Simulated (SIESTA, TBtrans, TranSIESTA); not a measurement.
# Transport through 7 atomic layers of InAs(001), As-terminated, between Mo(100) leads (relaxed at zero bias, lead layers held), part 3 of 4

Which level of theory is enough for the transmission of 7 atomic layers of InAs(001), As-terminated, between Mo(100) leads (relaxed at zero bias, lead layers held)? The current runs along the third cell vector; the first and last atoms are layers of the leads.

SIESTA 5.4.2, TranSIESTA 5.4.2 and TBtrans 5.4.2; PBE, numerical atomic orbitals (DZP), PseudoDojo norm-conserving files converted to PSML; other levels are named step by step (the session's first sound run).

So far. Step 4 (The junction at zero bias): The cycle met its tolerances with 243 electrons missing, so this case is not a sound solution and its transmission is not used. The charge balance is the check that shows it. Step 5 (Self-consistent junction, 0 V, case periodic cell): Counted from each run's Fermi level, the end layer's on-site energies lie 0.0040 eV from those of the bulk electrode, a small step on average.

**6. T(E) at 0 V**

This step: PBE, numerical atomic orbitals (DZP), PseudoDojo norm-conserving files converted to PSML; Hamiltonian of the periodic cell between leads' self-energies (TBtrans 5.4.2).

With the Hamiltonian fixed, the transmission follows on an energy grid along the real axis; no further self-consistency is needed.

TBT.fdf reads:

```
TS.Voltage 0 eV
TBT.HS DEV.TSHS
%block TBT.k
  12 0 0 0.0
  0 12 0 0.0
  0 0 1 0.0
%endblock TBT.k
%block TBT.Contour.line
  from -0.62 eV to 0.62 eV
  delta 0.04 eV
  method mid-rule
%endblock TBT.Contour.line
TBT.T.Bulk true
TBT.DOS.Gf true
TBT.T.Eig 0
TBT.Elecs.Eta 0.0001 eV
%include DEV.fdf
```

Command:

```console
OMP_NUM_THREADS=1 mpirun -n 4 tbtrans TBT.fdf > periodic.tbt0.out
```

The log of the run:

```text
[set-up: chosen lines alone; mixer, timer, moment and ruler lines and repeats of a warning are left out throughout]
                           *  WELCOME TO TBtrans  *
reinit: Reading from file TBT.fdf
reinit: System Label: DEV
tbt: Number of transport k-points = 74
tbt: Electronic temperature (reference)             =  300.0000 K
tbt: No applied bias
tbt:           >> Electrodes <<
tbt: >> Left
tbt:   Chemical shift                               =    0.000000 eV
tbt:   Electronic temperature                       =  300.000000 K
tbt:   Electrode self-energy imaginary Eta          =  0.1000E-03 eV
tbt: >> Right
tbt:   Chemical shift                               =    0.000000 eV
tbt:   Electronic temperature                       =  300.000000 K
tbt:   Electrode self-energy imaginary Eta          =  0.1000E-03 eV
ts:              >> TBtrans contour <<
 Left principal cell is extending out with 128 elements:
    Atom 7 connects with atom 1
    Orbital 122 connects with orbital 8
    Hamiltonian value: |H(122,7608)|@R=2 =  0.431E-06 eV
    Overlap          :  S(122,7608)|@R=2 = -0.528E-11
 Right principal cell is extending out with 128 elements:
    Atom 1 connects with atom 7
    Orbital 8 connects with orbital 122
    Hamiltonian value: |H(8,11522)|@R=-2 =  0.431E-06 eV
    Overlap          :  S(8,11522)|@R=-2 = -0.528E-11
Region (17): [A]-device
  [ 9 -- 25 ]
  [ 1 -- 8 ]
  [ 9 -- 14 ]
  [ 26 -- 33 ]
  [ 18 -- 25 ]
Region (3): [TRI] device region
tbt: [memory] sum of electrode and sparse: 18.859 MB
tbt: Estimated file size of DEV.TBT.nc: 5.461 MB
[...]
Currents (ensure entire Fermi function window):
Left -> Right, V [V] / I [A]:  0.00000     V /  0.00000     A
Left -> Right, V [V] / P [W]:  0.00000     V /  0.00000     W
```

The job ended after 3.8 min (4 MPI ranks of Arm Neoverse V1, shared host; peak memory 0.26 GiB).

Numbers from this step:

```
transmission at the Fermi level : 0.1180
open channels of the lead       : 3.318
conductance                     : 0.1235 G₀
conductance per area            : 4.79e13 S/m²
```

One spin. Table of transmission by energy, zero at the Fermi level:

| energy (eV) | transmission |
| --- | --- |
| -0.600 | 0.104 |
| -0.560 | 0.0718 |
| -0.520 | 0.0805 |
| -0.480 | 0.113 |
| -0.440 | 0.144 |
| -0.400 | 0.132 |
| -0.360 | 0.168 |
| -0.320 | 0.150 |
| -0.280 | 0.161 |
| -0.240 | 0.170 |
| -0.200 | 0.153 |
| -0.160 | 0.177 |
| -0.120 | 0.169 |
| -0.080 | 0.151 |
| -0.040 | 0.150 |
| 0.000 | 0.118 |
| 0.040 | 0.0982 |
| 0.080 | 0.112 |
| 0.120 | 0.110 |
| 0.160 | 0.118 |
| 0.200 | 0.130 |
| 0.240 | 0.107 |
| 0.280 | 0.123 |
| 0.320 | 0.147 |
| 0.360 | 0.135 |
| 0.400 | 0.138 |
| 0.440 | 0.137 |
| 0.480 | 0.135 |
| 0.520 | 0.150 |
| 0.560 | 0.152 |
| 0.600 | 0.198 |

At the mean Fermi level; k in fractions of b1, b2. Transmission by k, the first 40 of 74 rows:

| k1 | k2 | weight | t |
| --- | --- | --- | --- |
| -0.4167 | 0 | 0.01389 | 3.26e-4 |
| -0.3333 | 0 | 0.01389 | 0.484 |
| -0.25 | 0 | 0.01389 | 0.8275 |
| -0.1667 | 0 | 0.01389 | 0.2085 |
| -0.08333 | 0 | 0.01389 | 0.01239 |
| 0 | 0 | 0.006944 | 0.003229 |
| 0.5 | 0 | 0.006944 | 1.79e-7 |
| -0.4167 | 0.08333 | 0.01389 | 0.04291 |
| -0.3333 | 0.08333 | 0.01389 | 0.1368 |
| -0.25 | 0.08333 | 0.01389 | 0.4821 |
| -0.1667 | 0.08333 | 0.01389 | 0.3924 |
| -0.08333 | 0.08333 | 0.01389 | 0.08188 |
| 0 | 0.08333 | 0.01389 | 0.01092 |
| 0.08333 | 0.08333 | 0.01389 | 0.08188 |
| 0.1667 | 0.08333 | 0.01389 | 0.3924 |
| 0.25 | 0.08333 | 0.01389 | 0.4821 |
| 0.3333 | 0.08333 | 0.01389 | 0.1368 |
| 0.4167 | 0.08333 | 0.01389 | 0.04291 |
| 0.5 | 0.08333 | 0.01389 | 3.75e-8 |
| -0.4167 | 0.1667 | 0.01389 | 0.01715 |
| -0.3333 | 0.1667 | 0.01389 | 0.001562 |
| -0.25 | 0.1667 | 0.01389 | 5.44e-4 |
| -0.1667 | 0.1667 | 0.01389 | 0.05834 |
| -0.08333 | 0.1667 | 0.01389 | 0.4409 |
| 0 | 0.1667 | 0.01389 | 0.3232 |
| 0.08333 | 0.1667 | 0.01389 | 0.4409 |
| 0.1667 | 0.1667 | 0.01389 | 0.05834 |
| 0.25 | 0.1667 | 0.01389 | 5.44e-4 |
| 0.3333 | 0.1667 | 0.01389 | 0.001562 |
| 0.4167 | 0.1667 | 0.01389 | 0.01715 |
| 0.5 | 0.1667 | 0.01389 | 8.68e-10 |
| -0.4167 | 0.25 | 0.01389 | 0.004443 |
| -0.3333 | 0.25 | 0.01389 | 0.001483 |
| -0.25 | 0.25 | 0.01389 | 2.50e-4 |
| -0.1667 | 0.25 | 0.01389 | 7.44e-4 |
| -0.08333 | 0.25 | 0.01389 | 0.5522 |
| 0 | 0.25 | 0.01389 | 0.7966 |
| 0.08333 | 0.25 | 0.01389 | 0.5522 |
| 0.1667 | 0.25 | 0.01389 | 7.44e-4 |
| 0.25 | 0.25 | 0.01389 | 2.50e-4 |

Mulliken DOS an atom, one spin over height of the atomic layer and energy from the Fermi level.

Values in states/eV, 22 rows by 12 columns, each cell a mean:
```
5.43 0.87 0.11 0.21 0.15 0.14 0.15 0.22 0.17 0.56 0.48 0.77
4.76 0.78 0.11 0.18 0.10 0.08 0.10 0.19 0.17 0.50 0.44 0.72
3.44 0.66 0.12 0.16 0.09 0.07 0.08 0.16 0.16 0.46 0.39 0.64
2.14 0.55 0.14 0.14 0.08 0.06 0.07 0.14 0.16 0.45 0.36 0.58
1.93 0.56 0.15 0.15 0.08 0.06 0.08 0.14 0.16 0.46 0.35 0.56
2.50 0.73 0.21 0.21 0.12 0.07 0.11 0.19 0.21 0.55 0.38 0.59
2.78 0.72 0.20 0.22 0.13 0.08 0.13 0.22 0.24 0.60 0.40 0.60
2.59 0.71 0.20 0.21 0.12 0.08 0.12 0.21 0.23 0.58 0.37 0.55
2.24 0.63 0.14 0.15 0.10 0.06 0.10 0.15 0.17 0.51 0.30 0.53
2.09 0.74 0.22 0.16 0.09 0.05 0.08 0.14 0.20 0.54 0.30 0.50
1.99 0.57 0.13 0.14 0.10 0.06 0.09 0.14 0.15 0.45 0.25 0.47
2.10 0.61 0.14 0.17 0.13 0.09 0.13 0.17 0.16 0.50 0.26 0.48
2.29 0.56 0.10 0.13 0.11 0.08 0.12 0.14 0.12 0.43 0.22 0.43
2.49 0.59 0.10 0.15 0.12 0.08 0.13 0.15 0.13 0.51 0.27 0.49
2.56 0.58 0.09 0.13 0.10 0.07 0.11 0.14 0.12 0.48 0.25 0.46
2.98 0.71 0.11 0.17 0.12 0.08 0.14 0.22 0.17 0.63 0.28 0.46
3.37 0.72 0.10 0.15 0.11 0.07 0.11 0.16 0.13 0.53 0.26 0.44
2.82 0.89 0.16 0.23 0.16 0.09 0.13 0.20 0.15 0.62 0.28 0.45
1.94 0.66 0.12 0.17 0.12 0.08 0.12 0.18 0.14 0.58 0.28 0.43
1.58 0.63 0.11 0.15 0.11 0.07 0.11 0.16 0.12 0.56 0.29 0.40
1.75 0.70 0.10 0.11 0.08 0.05 0.08 0.11 0.10 0.54 0.30 0.39
1.59 0.87 0.12 0.11 0.08 0.05 0.08 0.12 0.13 0.80 0.39 0.42
```
Columns: height of the atomic layer (Å) from 7.11 to 24.4 (not evenly spaced); rows upwards: energy from the Fermi level (eV) from -0.6 to 0.6.

One spin. Open channels of the lead against energy, zero at the Fermi level:

energy (eV), open channels of the lead and a bar from the least value:
```
   -0.600       3.23 ###
   -0.560       3.12 ##
   -0.520       3.12 ##
   -0.480       3.01 
   -0.440       3.07 #
   -0.400       3.23 ###
   -0.360       3.32 ####
   -0.320       3.46 ######
   -0.280       3.35 #####
   -0.240       3.35 #####
   -0.200       3.29 ####
   -0.160       3.29 ####
   -0.120       3.18 ##
   -0.080       3.21 ###
   -0.040       3.32 ####
    0.000       3.32 ####
    0.040       3.37 #####
    0.080       3.29 ####
    0.120       3.49 #######
    0.160       3.82 ###########
    0.200       3.96 #############
    0.240       4.34 ###################
    0.280       4.43 ####################
    0.320       4.48 #####################
    0.360       4.54 #####################
    0.400       4.60 ######################
    0.440       4.60 ######################
    0.480       4.98 ############################
    0.520       5.09 #############################
    0.560       5.15 ##############################
    0.600       5.04 ############################
```

One spin; device region. Table of density of states, device by energy, zero at the Fermi level; read off at these points:

| energy (eV) | density of states, device (states/eV) |
| --- | --- |
| -0.600 | 9.47 |
| -0.560 | 7.17 |
| -0.520 | 8.59 |
| -0.480 | 7.42 |
| -0.440 | 8.44 |
| -0.400 | 9.02 |
| -0.360 | 12.0 |
| -0.320 | 11.9 |
| -0.280 | 10.7 |
| -0.240 | 11.4 |
| -0.200 | 8.97 |
| -0.160 | 10.0 |
| -0.120 | 9.11 |
| -0.080 | 8.51 |
| -0.040 | 8.88 |
| 0.000 | 8.97 |
| 0.040 | 7.86 |
| 0.080 | 9.58 |
| 0.120 | 8.84 |
| 0.160 | 9.76 |
| 0.200 | 11.0 |
| 0.240 | 11.4 |
| 0.280 | 11.4 |
| 0.320 | 10.3 |
| 0.360 | 8.50 |
| 0.400 | 8.43 |
| 0.440 | 9.36 |
| 0.480 | 12.0 |
| 0.520 | 15.4 |
| 0.560 | 15.2 |
| 0.600 | 18.3 |

The conductance is 0.124 G0. The layers next to the electrodes carry up to 3.8 times the density of states of their neighbours, as a mean over the energy window, which a clean join to the bulk electrodes would not give, so these densities of states aren't the junction's own. In two junctions of this kind that were run again with their own Hamiltonian in the electrode layers, the excess vanished and the conductance moved by 4 and 5 % (one of them with a smaller broadening too); single k-points can move more. By hand: With G0 = 2e²/h = 77.48 µS, G = 0.124 × 77.48 µS = 9.57 µS, a resistance of 104 kΩ a cell. Per area that is a resistance of 0.0209 Ω µm².

**7. Self-consistent junction, 0 V, case basis SZP, periodic cell**

This step: PBE, numerical atomic orbitals (SZP), PseudoDojo norm-conserving files converted to PSML; periodic run of the junction (SIESTA 5.4.2).

Changed here: basis SZP, periodic cell. A smaller basis is cheaper as a rule and a larger one more complete; the conductance shows what that is worth. The electrode was run again at this level first.

DEV.fdf reads:

```
SystemLabel DEV
NumberOfAtoms 33
NumberOfSpecies 3
%block ChemicalSpeciesLabel
  1 42 Mo
  2 33 As
  3 49 In
%endblock ChemicalSpeciesLabel
LatticeConstant 1.0 Ang
%block LatticeVectors
  4.468915 0.000000 0.000000
  0.000000 4.468915 0.000000
  0.000000 0.000000 31.477315
%endblock LatticeVectors
AtomicCoordinatesFormat Ang
%block AtomicCoordinatesAndAtomicSpecies
  0.000000 0.000000 0.790000 1
  2.234457 2.234457 0.790000 1
  2.234457 0.000000 2.370000 1
  0.000000 2.234457 2.370000 1
  0.000000 0.000000 3.950000 1
  2.234457 2.234457 3.950000 1
  2.234457 0.000000 5.530000 1
  0.000000 2.234457 5.530000 1
  -0.000001 -0.000001 7.077742 1
  2.234457 2.234457 7.138904 1
  2.234457 -0.000001 8.624289 1
  -0.000001 2.234457 8.589062 1
  -0.000000 -0.000000 10.002735 2
  2.234457 -0.000000 11.840691 3
  2.234457 2.234457 13.402746 2
  -0.000000 2.234457 14.948333 3
  -0.000000 -0.000000 16.492995 2
  2.234457 -0.000000 18.051161 3
  2.234456 2.234457 19.880033 2
  2.234456 -0.000001 21.262257 1
  -0.000000 2.234455 21.298899 1
  -0.000001 -0.000002 22.752733 1
  2.234456 2.234456 22.815861 1
  2.234457 -0.000001 24.372279 1
  -0.000001 2.234457 24.366807 1
  0.000000 0.000000 25.947315 1
  2.234457 2.234457 25.947315 1
  2.234457 0.000000 27.527315 1
  0.000000 2.234457 27.527315 1
  0.000000 0.000000 29.107315 1
  2.234457 2.234457 29.107315 1
  2.234457 0.000000 30.687315 1
  0.000000 2.234457 30.687315 1
%endblock AtomicCoordinatesAndAtomicSpecies
XC.Functional GGA
XC.Authors PBE
PAO.BasisSize SZP
PAO.EnergyShift 0.01 Ry
PAO.SplitNorm 0.15
Mesh.Cutoff 300 Ry
ElectronicTemperature 300 K
Spin non-polarized
MaxSCFIterations 200
SCF.MustConverge true
SCF.DM.Tolerance 0.0001
SCF.H.Tolerance 0.001 eV
SCF.Mixer.Method Pulay
SCF.Mixer.Weight 0.05
SCF.Mixer.History 10
WriteMullikenPop 1
%block kgrid.MonkhorstPack
  6 0 0 0.0
  0 6 0 0.0
  0 0 2 0.0
%endblock kgrid.MonkhorstPack
%block TS.Elecs
  Left
  Right
%endblock TS.Elecs
%block TS.Elec.Left
  HS ELEC.TSHS
  DM-init bulk
  chemical-potential Left
  semi-inf-direction -A3
  electrode-position 1
  bulk true
  Eta 0.0001 eV
  Out-of-core true
  tbt.Out-of-core false
%endblock TS.Elec.Left
%block TS.Elec.Right
  HS ELEC.TSHS
  DM-init bulk
  chemical-potential Right
  semi-inf-direction +A3
  electrode-position end -1
  bulk true
  Eta 0.0001 eV
  Out-of-core true
  tbt.Out-of-core false
%endblock TS.Elec.Right
%block TS.ChemPots
  Left
  Right
%endblock TS.ChemPots
%block TS.ChemPot.Left
  mu V/2
  contour.eq
    begin
      C-Left
      T-Left
    end
%endblock TS.ChemPot.Left
%block TS.Contour.C-Left
  part circle
  from -80.0 eV + V/2 to -10 kT + V/2
  points 40
  method g-legendre
%endblock TS.Contour.C-Left
%block TS.Contour.T-Left
  part tail
  from prev to inf
  points 10
  method g-fermi
%endblock TS.Contour.T-Left
%block TS.ChemPot.Right
  mu -V/2
  contour.eq
    begin
      C-Right
      T-Right
    end
%endblock TS.ChemPot.Right
%block TS.Contour.C-Right
  part circle
  from -80.0 eV - V/2 to -10 kT - V/2
  points 40
  method g-legendre
%endblock TS.Contour.C-Right
%block TS.Contour.T-Right
  part tail
  from prev to inf
  points 10
  method g-fermi
%endblock TS.Contour.T-Right
TS.Elecs.Neglect.Principal true
TS.Contours.Eq.Pole 2.5 eV
%block TS.Contours.nEq
  neq
%endblock TS.Contours.nEq
%block TS.Contour.nEq.neq
  part line
  from -|V|/2 - 5 kT to |V|/2 + 5 kT
  delta 0.02 eV
  method mid-rule
%endblock TS.Contour.nEq.neq
Diag.ParallelOverK true
SaveElectrostaticPotential true
DM.UseSaveDM true
SolutionMethod diagon
TS.HS.Save true
```

Command:

```console
OMP_NUM_THREADS=1 mpirun -n 4 siesta DEV.fdf > szp.scf0.out
```

The log of the run:

```text
[...]
initatomlists: Number of atoms, orbitals, and projectors:     33   436   594
siesta: k-grid: Number of k-points = 46
Attempting to read DM from file... Failed...
InitMesh: MESH = 48 x 48 x 360 = 829440
[...]
iscf     Eharris(eV)        E_KS(eV)     FreeEng(eV)     dDmax    Ef(eV) dHmax(eV)
[...]
scf:   26   -66655.187056   -66655.187054   -66655.226075  0.000024 -3.460805  0.001661
   scf:   27   -66655.187056   -66655.187055   -66655.226075  0.000021 -3.460805  0.001269
   scf:   28   -66655.187058   -66655.187056   -66655.226075  0.000020 -3.460833  0.001053
   scf:   29   -66655.187058   -66655.187057   -66655.226075  0.000017 -3.460873  0.000776
[...]
SCF Convergence by DM+H criterion
max |DM_out - DM_in|         :     0.0000172739
max |H_out - H_in|      (eV) :     0.0007756127
SCF cycle converged after 29 iterations
siesta:         Total =  -66655.187057
siesta:         Fermi =      -3.460873
Job completed
```

The job ended after 3 min (4 MPI ranks; peak memory 1.4 GiB).

Counted from each run's Fermi level, the end layer's on-site energies lie 0.0036 eV from those of the bulk electrode, a small step on average.

**8. Transmission at zero bias**

This step: PBE, numerical atomic orbitals (SZP), PseudoDojo norm-conserving files converted to PSML; Hamiltonian of the periodic cell between leads' self-energies (TBtrans 5.4.2).

TBT.fdf is that of step 6.

Command:

```console
OMP_NUM_THREADS=1 mpirun -n 4 tbtrans TBT.fdf > szp.tbt0.out
```

The log of the run:

```text
[set-up: chosen lines alone; mixer, timer, moment and ruler lines and repeats of a warning are left out throughout]
                           *  WELCOME TO TBtrans  *
reinit: Reading from file TBT.fdf
reinit: System Label: DEV
tbt: Number of transport k-points = 74
tbt: Electronic temperature (reference)             =  300.0000 K
tbt: No applied bias
tbt:           >> Electrodes <<
tbt: >> Left
tbt:   Chemical shift                               =    0.000000 eV
tbt:   Electronic temperature                       =  300.000000 K
[...]
Overlap          :  S(85,5207)|@R=2 = -0.528E-11
 Right principal cell is extending out with 128 elements:
    Atom 1 connects with atom 7
    Orbital 7 connects with orbital 85
    Hamiltonian value: |H(7,7885)|@R=-2 =  0.431E-06 eV
    Overlap          :  S(7,7885)|@R=-2 = -0.528E-11
Region (17): [A]-device
  [ 9 -- 25 ]
  [ 1 -- 8 ]
  [ 9 -- 14 ]
  [ 26 -- 33 ]
  [ 18 -- 25 ]
Region (3): [TRI] device region
tbt: [memory] sum of electrode and sparse: 10.313 MB
tbt: Estimated file size of DEV.TBT.nc: 3.850 MB
[...]
Currents (ensure entire Fermi function window):
Left -> Right, V [V] / I [A]:  0.00000     V /  0.00000     A
Left -> Right, V [V] / P [W]:  0.00000     V /  0.00000     W
```

The job ended after 77 s (4 MPI ranks; peak memory 0.23 GiB).

One spin. The transmission by energy, zero at the Fermi level:

energy (eV), transmission and a bar from the least value:
```
   -0.600      0.079 #
   -0.560      0.075 
   -0.520      0.085 ###
   -0.480      0.109 ########
   -0.440      0.146 #################
   -0.400      0.112 #########
   -0.360      0.122 ############
   -0.320      0.147 ##################
   -0.280      0.164 ######################
   -0.240      0.181 ##########################
   -0.200      0.148 ##################
   -0.160      0.183 ###########################
   -0.120      0.170 #######################
   -0.080      0.150 ##################
   -0.040      0.145 #################
    0.000      0.121 ###########
    0.040      0.102 #######
    0.080      0.115 ##########
    0.120      0.113 #########
    0.160      0.121 ###########
    0.200      0.134 ###############
    0.240      0.108 ########
    0.280      0.133 ##############
    0.320      0.088 ###
    0.360      0.108 ########
    0.400      0.132 ##############
    0.440      0.140 ################
    0.480      0.137 ###############
    0.520      0.153 ###################
    0.560      0.159 #####################
    0.600      0.197 ##############################
```

The conductance is 0.125 G0, 0.83 % over that of the case periodic cell. Per area that is a resistance of 0.0207 Ω µm².

**9. The junction at zero bias, case functional LDA, periodic cell**

This step: LDA, numerical atomic orbitals (DZP), PseudoDojo norm-conserving files converted to PSML; periodic run of the junction (SIESTA 5.4.2).

Changed here: functional LDA, periodic cell. The functional moves the levels of the channel against the Fermi level. The electrode was run again at this level first.

DEV.fdf: that of step 7 with these lines changed.

```diff
@@ -50,5 +50,5 @@
 %endblock AtomicCoordinatesAndAtomicSpecies
-XC.Functional GGA
-XC.Authors PBE
-PAO.BasisSize SZP
+XC.Functional LDA
+XC.Authors PW92
+PAO.BasisSize DZP
 PAO.EnergyShift 0.01 Ry
```

Command:

```console
OMP_NUM_THREADS=1 mpirun -n 4 siesta DEV.fdf > lda.scf0.out
```

The log of the run:

```text
[...]
initatomlists: Number of atoms, orbitals, and projectors:     33   620   594
siesta: k-grid: Number of k-points = 46
Attempting to read DM from file... Failed...
InitMesh: MESH = 48 x 48 x 360 = 829440
[...]
iscf     Eharris(eV)        E_KS(eV)     FreeEng(eV)     dDmax    Ef(eV) dHmax(eV)
[...]
scf:   25   -66698.455029   -66698.455030   -66698.494881  0.000046 -3.711795  0.003043
   scf:   26   -66698.455030   -66698.455030   -66698.494882  0.000029 -3.711830  0.002250
   scf:   27   -66698.455031   -66698.455031   -66698.494882  0.000028 -3.711903  0.001124
   scf:   28   -66698.455031   -66698.455031   -66698.494882  0.000009 -3.711933  0.000984
[...]
SCF Convergence by DM+H criterion
max |DM_out - DM_in|         :     0.0000090125
max |H_out - H_in|      (eV) :     0.0009839711
SCF cycle converged after 28 iterations
siesta:         Total =  -66698.455031
siesta:         Fermi =      -3.711933
Job completed
```

The job ended after 6.1 min (4 MPI ranks; peak memory 1.7 GiB).

Counted from each run's Fermi level, the end layer's on-site energies lie 0.0050 eV from those of the bulk electrode, a small step on average. The largest force on an atom between the electrode layers is 0.46 eV/Å.

(Continued in part 4 of 4.)

[Logs are printed without paths, hosts, clocks, repeated set-up lines and the standing remarks that a program may print on its own settings, such as how far it seeks lower states.]

[Hosts, paths, dates, database ids (printed as entryN), source tags and the programs' standing remarks are cut or masked in the printed files.]

[The hand estimate by Mott's formula is printed only where it lies within 25 % of the full integral.]
